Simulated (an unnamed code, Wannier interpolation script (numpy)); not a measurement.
# honeycomb Sn sheet capped with Br on both sides: intrinsic spin Hall effect, part 2 of 2

Wanted: a Wannier model of honeycomb Sn sheet capped with Br on both sides with spin–orbit coupling and its spin Hall conductivity.

unnamed code; PBE, plane waves, spinors with spin–orbit coupling; Wannier interpolation.

So far. Step 4 (Self-consistent run): The run, held to time reversal, converged; its Fermi energy lies at -2.24 eV on this program's zero. Step 5 (Topological invariants): The Z₂ index is 1: the filled bands are those of a quantum spin Hall system, with protected edge states across the direct gap.

## (7) Berry-phase sums

Level of this step: Wannier interpolation of PBE plane-wave DFT on spinors with spin-orbit coupling, norm-conserving fully relativistic potentials; rigid bands, intrinsic parts (Wannier interpolation script (numpy)).

The spin Berry curvature peaks sharply where spin–orbit coupling splits states near the Fermi energy, so the sum is repeated on finer meshes, and a temperature smooths the occupation step.

A script picks the subspace from the projections, lowers the spread by a short descent, and takes spin and orbital operators from the orthonormalised projections. Pairs of states closer than 0.02 eV are damped in the spin and orbital sums (the key broadening serves the optics alone). Meshes are rounded to multiples of the Wannier mesh, and the results are averaged over the point group, which imposes its zeros and equalities. The tops of the windows are set anew from the energies on the Wannier mesh. The cell holds 18.7 Å along the normal, vacuum included. Logs give S/cm of that cell; tables and results give the sheet's conductance, and components with a current or field along the normal have no meaning.

berry.in reads:

```
seed = w
model = projections
fermi_energy = -2.20672
temperature = 300
threads = 4
meshes = 39 39 1  81 81 1  123 123 1
reduce_mesh = true
outer_window = -16.6 8.29
frozen_window = -16.6 0.95
subspace_iterations = 15
spread_steps = 150
start = atomic
broadening = 0.1
bands_file = bands.tsv
path = 0 0 0  0.5 0 -0  0.33333333 0.33333333 -0  0 0 0
check_window = 1.65
```

Run with:

```bash
$ python berry.py berry.in
```

Log:

```text
Wannier interpolation of Berry-phase quantities

 bands 90, functions 32, k-points 9 (3 3 1), neighbours 8
 states in the outer window: 60 to 68; frozen: 26 to 28
 subspace: Omega_I = 43.6395 A^2 after 15 iterations; least singular value of the projections 4.01e-01; spread descent 126 steps; share on the trial orbitals 0.9930
 total spread 52.4068 A^2
   n      centre (A)                     spread (A^2)
   1   -0.6831    3.2403    9.9365     2.0856
   2    0.6830    3.2404    9.9366     2.0856
   3    1.7821    1.0290    8.7433     2.0857
   4    3.1479    1.0290    8.7434     2.0856
   5    0.0001    2.8464    8.8912     2.1222
   6   -0.0001    2.8464    8.8912     2.1222
[...]
sums are averaged over 24 operations of the point group (12 with time reversal)

 bands on the path within 1.65 eV of the Fermi level: miss against the run's own, r.m.s. 68.3 meV, largest 259 meV (517 levels)
 model ready after 1 s

 anomalous Hall conductivity at the Fermi level (S/cm)
   mesh            T = 0: yz          zx          xy    |  T: yz          zx          xy       seconds   points summed
   39   39    1          0.0         0.0         0.0  |         0.0         0.0         0.0       0.6      1521
   81   81    1          0.0         0.0         0.0  |         0.0         0.0         0.0       0.3       675
  123  123    1          0.0         0.0         0.0  |         0.0         0.0         0.0       0.6      1449
 mesh 39 39 1: spin Hall z:xy x:yz y:zx     206.9       0.6      -2.0; orbital    -255.6     -22.1    -147.1; Nernst   0.000   0.000   0.000
 mesh 81 81 1: spin Hall z:xy x:yz y:zx     203.2       0.7      -2.0; orbital    -243.7     -22.0    -144.7; Nernst   0.000   0.000   0.000
 mesh 123 123 1: spin Hall z:xy x:yz y:zx     203.1       0.7      -2.0; orbital    -243.7     -22.0    -144.7; Nernst   0.000   0.000   0.000
 largest part removed by the averaging on the shifted mesh 39 39 1 (noise of model and mesh): ahc 0, shc 1, ohc 22

 at the Fermi level, T = 300 K: states below 22.000, density of states 0.003 /eV a cell
[...]
plasma energies xx yy zz (eV):    0.031    0.031    0.000
[...]
spin Hall conductivity ((hbar/e) S/cm); rows current, columns field
   x        -8.1        0.0        0.0
             0.0        8.1        0.7
             0.0        2.0        0.0
   y         0.0        8.1       -0.7
             8.1        0.0        0.0
            -2.0        0.0        0.0
   z         0.0      203.1        0.0
          -203.1        0.0        0.0
             0.0        0.0        0.0
 orbital (atom-centred) Hall conductivity ((hbar/e) S/cm); rows current, columns field
   x       -48.3        0.0        0.0
             0.0       48.3      -22.0
             0.0      144.7        0.0
   y         0.0       48.3       22.0
            48.3        0.0        0.0
          -144.7        0.0        0.0
   z         0.0     -243.7        0.0
           243.7        0.0        0.0
             0.0        0.0        0.0
[...]
done after 3 s
```

It took 2.9 s on 4 threads of AMD EPYC 9R14 (Zen 4), shared host; peak memory 0.1 GiB; 7.2 s of CPU time.

The model misses the run's bands near the Fermi energy by more than 50 meV r.m.s. or 400 meV, so its sums are not taken as properties.

Numbers from this step:

- least singular value of the projections: 0.4009
- miss along the path near the Fermi energy, r.m.s.: 0.06827 eV
- miss along the path near the Fermi energy, largest: 0.2590 eV

## (8) A changed input

One choice of the model is changed to see whether the results hang on it: a narrow outer window.

Edit berry.in of step 7 so:

```diff
@@ -5,5 +5,4 @@
 threads = 4
-meshes = 39 39 1  81 81 1  123 123 1
+meshes = 39 39 1  81 81 1
 reduce_mesh = true
-outer_window = -16.6 8.29
 frozen_window = -16.6 0.95
@@ -13,2 +12,3 @@
 broadening = 0.1
+outer_window = -16.6 3.28
 bands_file = bands.tsv
```

Run with:

```bash
$ python berry.py berry.in
```

Log:

```text
Wannier interpolation of Berry-phase quantities

 bands 90, functions 32, k-points 9 (3 3 1), neighbours 8
 states in the outer window: 32 to 34; frozen: 26 to 28
 subspace: Omega_I = 51.0393 A^2 after 10 iterations; least singular value of the projections 2.47e-01; spread descent 58 steps; share on the trial orbitals 0.9966
 total spread 66.0386 A^2
   n      centre (A)                     spread (A^2)
   1    0.0000    3.4541    9.9789     2.5191
   2    0.0000    3.4541    9.9789     2.5191
   3    2.4650    0.8153    8.7011     2.5191
   4    2.4650    0.8153    8.7011     2.5191
   5    0.0000    2.8669    8.7990     3.1079
   6    0.0000    2.8669    8.7990     3.1079
[...]
sums are averaged over 24 operations of the point group (12 with time reversal)

 bands on the path within 1.65 eV of the Fermi level: miss against the run's own, r.m.s. 77.7 meV, largest 308 meV (520 levels)
 model ready after 1 s

 anomalous Hall conductivity at the Fermi level (S/cm)
   mesh            T = 0: yz          zx          xy    |  T: yz          zx          xy       seconds   points summed
   39   39    1          0.0         0.0         0.0  |         0.0         0.0         0.0       0.6      1521
   81   81    1          0.0         0.0         0.0  |         0.0         0.0         0.0       0.3       675
 mesh 39 39 1: spin Hall z:xy x:yz y:zx     206.2       1.2      -2.7; orbital    -227.1     -13.4    -107.7; Nernst   0.000   0.000   0.000
 mesh 81 81 1: spin Hall z:xy x:yz y:zx     201.9       1.4      -2.6; orbital    -206.2     -13.1    -101.4; Nernst   0.000   0.000   0.000
 largest part removed by the averaging on the shifted mesh 39 39 1 (noise of model and mesh): ahc 0, shc 1, ohc 32

 at the Fermi level, T = 300 K: states below 22.000, density of states 0.006 /eV a cell
[...]
plasma energies xx yy zz (eV):    0.037    0.037    0.000
[...]
spin Hall conductivity ((hbar/e) S/cm); rows current, columns field
   x        -8.0        0.0        0.0
             0.0        8.0        1.4
             0.0        2.6        0.0
   y         0.0        8.0       -1.4
             8.0        0.0        0.0
            -2.6        0.0        0.0
   z         0.0      201.9        0.0
          -201.9        0.0        0.0
             0.0        0.0        0.0
 orbital (atom-centred) Hall conductivity ((hbar/e) S/cm); rows current, columns field
   x       -30.7        0.0        0.0
             0.0       30.7      -13.1
             0.0      101.4        0.0
   y         0.0       30.7       13.1
            30.7        0.0        0.0
          -101.4        0.0        0.0
   z         0.0     -206.2        0.0
           206.2        0.0        0.0
             0.0        0.0        0.0
[...]
done after 2 s
```

Run time: 1.9 s. Hardware: 4 threads; peak memory 0.1 GiB.

Numbers from this step:

* gauge-invariant spread: 51.04 Å²
* miss along the path near the Fermi energy, r.m.s.: 0.07771 eV
* miss along the path near the Fermi energy, largest: 0.3077 eV
* total spread: 66.04 Å²

The miss along the path goes from 68 to 78 meV r.m.s. That is beyond the limits, so its sums don't count.

## (9) Another try

One choice of the model is changed to see whether the results hang on it: no averaging over the point group.

Edit berry.in of step 8 so:

```diff
@@ -5,4 +5,4 @@
 threads = 4
-meshes = 39 39 1  81 81 1
-reduce_mesh = true
+meshes = 39 39 1
+outer_window = -16.6 8.29
 frozen_window = -16.6 0.95
@@ -12,3 +12,4 @@
 broadening = 0.1
-outer_window = -16.6 3.28
+symmetrise = false
+reduce_mesh = false
 bands_file = bands.tsv
```

Run with:

```bash
$ python berry.py berry.in
```

Log:

```text
Wannier interpolation of Berry-phase quantities

 bands 90, functions 32, k-points 9 (3 3 1), neighbours 8
 states in the outer window: 60 to 68; frozen: 26 to 28
 subspace: Omega_I = 43.6395 A^2 after 15 iterations; least singular value of the projections 4.01e-01; spread descent 126 steps; share on the trial orbitals 0.9930
 total spread 52.4068 A^2
   n      centre (A)                     spread (A^2)
   1   -0.6831    3.2403    9.9365     2.0856
   2    0.6830    3.2404    9.9366     2.0856
   3    1.7821    1.0290    8.7433     2.0857
   4    3.1479    1.0290    8.7434     2.0856
   5    0.0001    2.8464    8.8912     2.1222
   6   -0.0001    2.8464    8.8912     2.1222
[...]
sums are averaged over 1 operations of the point group (0 with time reversal)

 bands on the path within 1.65 eV of the Fermi level: miss against the run's own, r.m.s. 68.3 meV, largest 259 meV (517 levels)
 model ready after 1 s

 anomalous Hall conductivity at the Fermi level (S/cm)
   mesh            T = 0: yz          zx          xy    |  T: yz          zx          xy       seconds   points summed
   39   39    1          0.0         0.0         0.0  |         0.0         0.0         0.0       0.6      1521
 mesh 39 39 1: spin Hall z:xy x:yz y:zx     206.9       0.7      -2.1; orbital    -277.7     -22.3    -148.6; Nernst   0.000   0.000   0.000
 largest part removed by the averaging on the shifted mesh 39 39 1 (noise of model and mesh): ahc 0, shc 0, ohc 0

 at the Fermi level, T = 300 K: states below 22.000, density of states 0.006 /eV a cell
[...]
plasma energies xx yy zz (eV):    0.037    0.034    0.000
[...]
spin Hall conductivity ((hbar/e) S/cm); rows current, columns field
   x        -8.5        0.3       -0.1
            -0.5        8.5        0.7
             0.1        1.9        0.0
   y         0.0        8.3       -0.5
             8.0        0.1        0.0
            -2.1        0.0        0.0
   z         0.0      206.9        0.0
          -206.9        0.0        0.0
             0.0        0.0        0.0
 orbital (atom-centred) Hall conductivity ((hbar/e) S/cm); rows current, columns field
   x       -45.8       -0.6       -0.2
             2.5       39.4      -22.3
             2.3      145.7        0.3
   y        -7.4       42.0       21.9
            47.5       -2.2        0.0
          -148.6        0.3        0.0
   z        11.5     -277.7        0.4
           233.6        0.0       -0.2
            -0.3        0.1        0.0
 Berry curvature dipole D_ab:   0.0000   0.0000   0.0001   0.0000   0.0000   0.0000   0.0000   0.0000   0.0000

[...]
done after 2 s
```

Run time: 1.9 s. Hardware: 4 threads; peak memory 0.1 GiB.

This step gave:

```
gauge-invariant spread                             : 43.64 Å²
miss along the path near the Fermi energy, r.m.s.  : 0.06827 eV
miss along the path near the Fermi energy, largest : 0.2590 eV
total spread                                       : 52.41 Å²
```

The miss along the path goes from 68 to 68 meV r.m.s. That is beyond the limits, so its sums don't count.

## (10) Summary of results

- Hall conductivities: none obtained

In words: No Hall value is taken from this chain: the model missed its limits, as told above.

[Logs and program files are shortened in this print: banners, set-up blocks, solver, clock and traceback lines can be left out without a mark of their own.]

[Logs are printed without paths, hosts, clocks, repeated set-up lines and the standing remarks that a program may print on its own settings, such as how far it seeks lower states.]

[Hosts, paths, dates, database ids (printed as entryN), source tags and the programs' standing remarks are cut or masked in the printed files.]

[Where a cell is said to come from a database of computed structures, the database is the Materials Project.]

[Lattice constants of own cells that a recipe calls measured were typed without a cited source.]
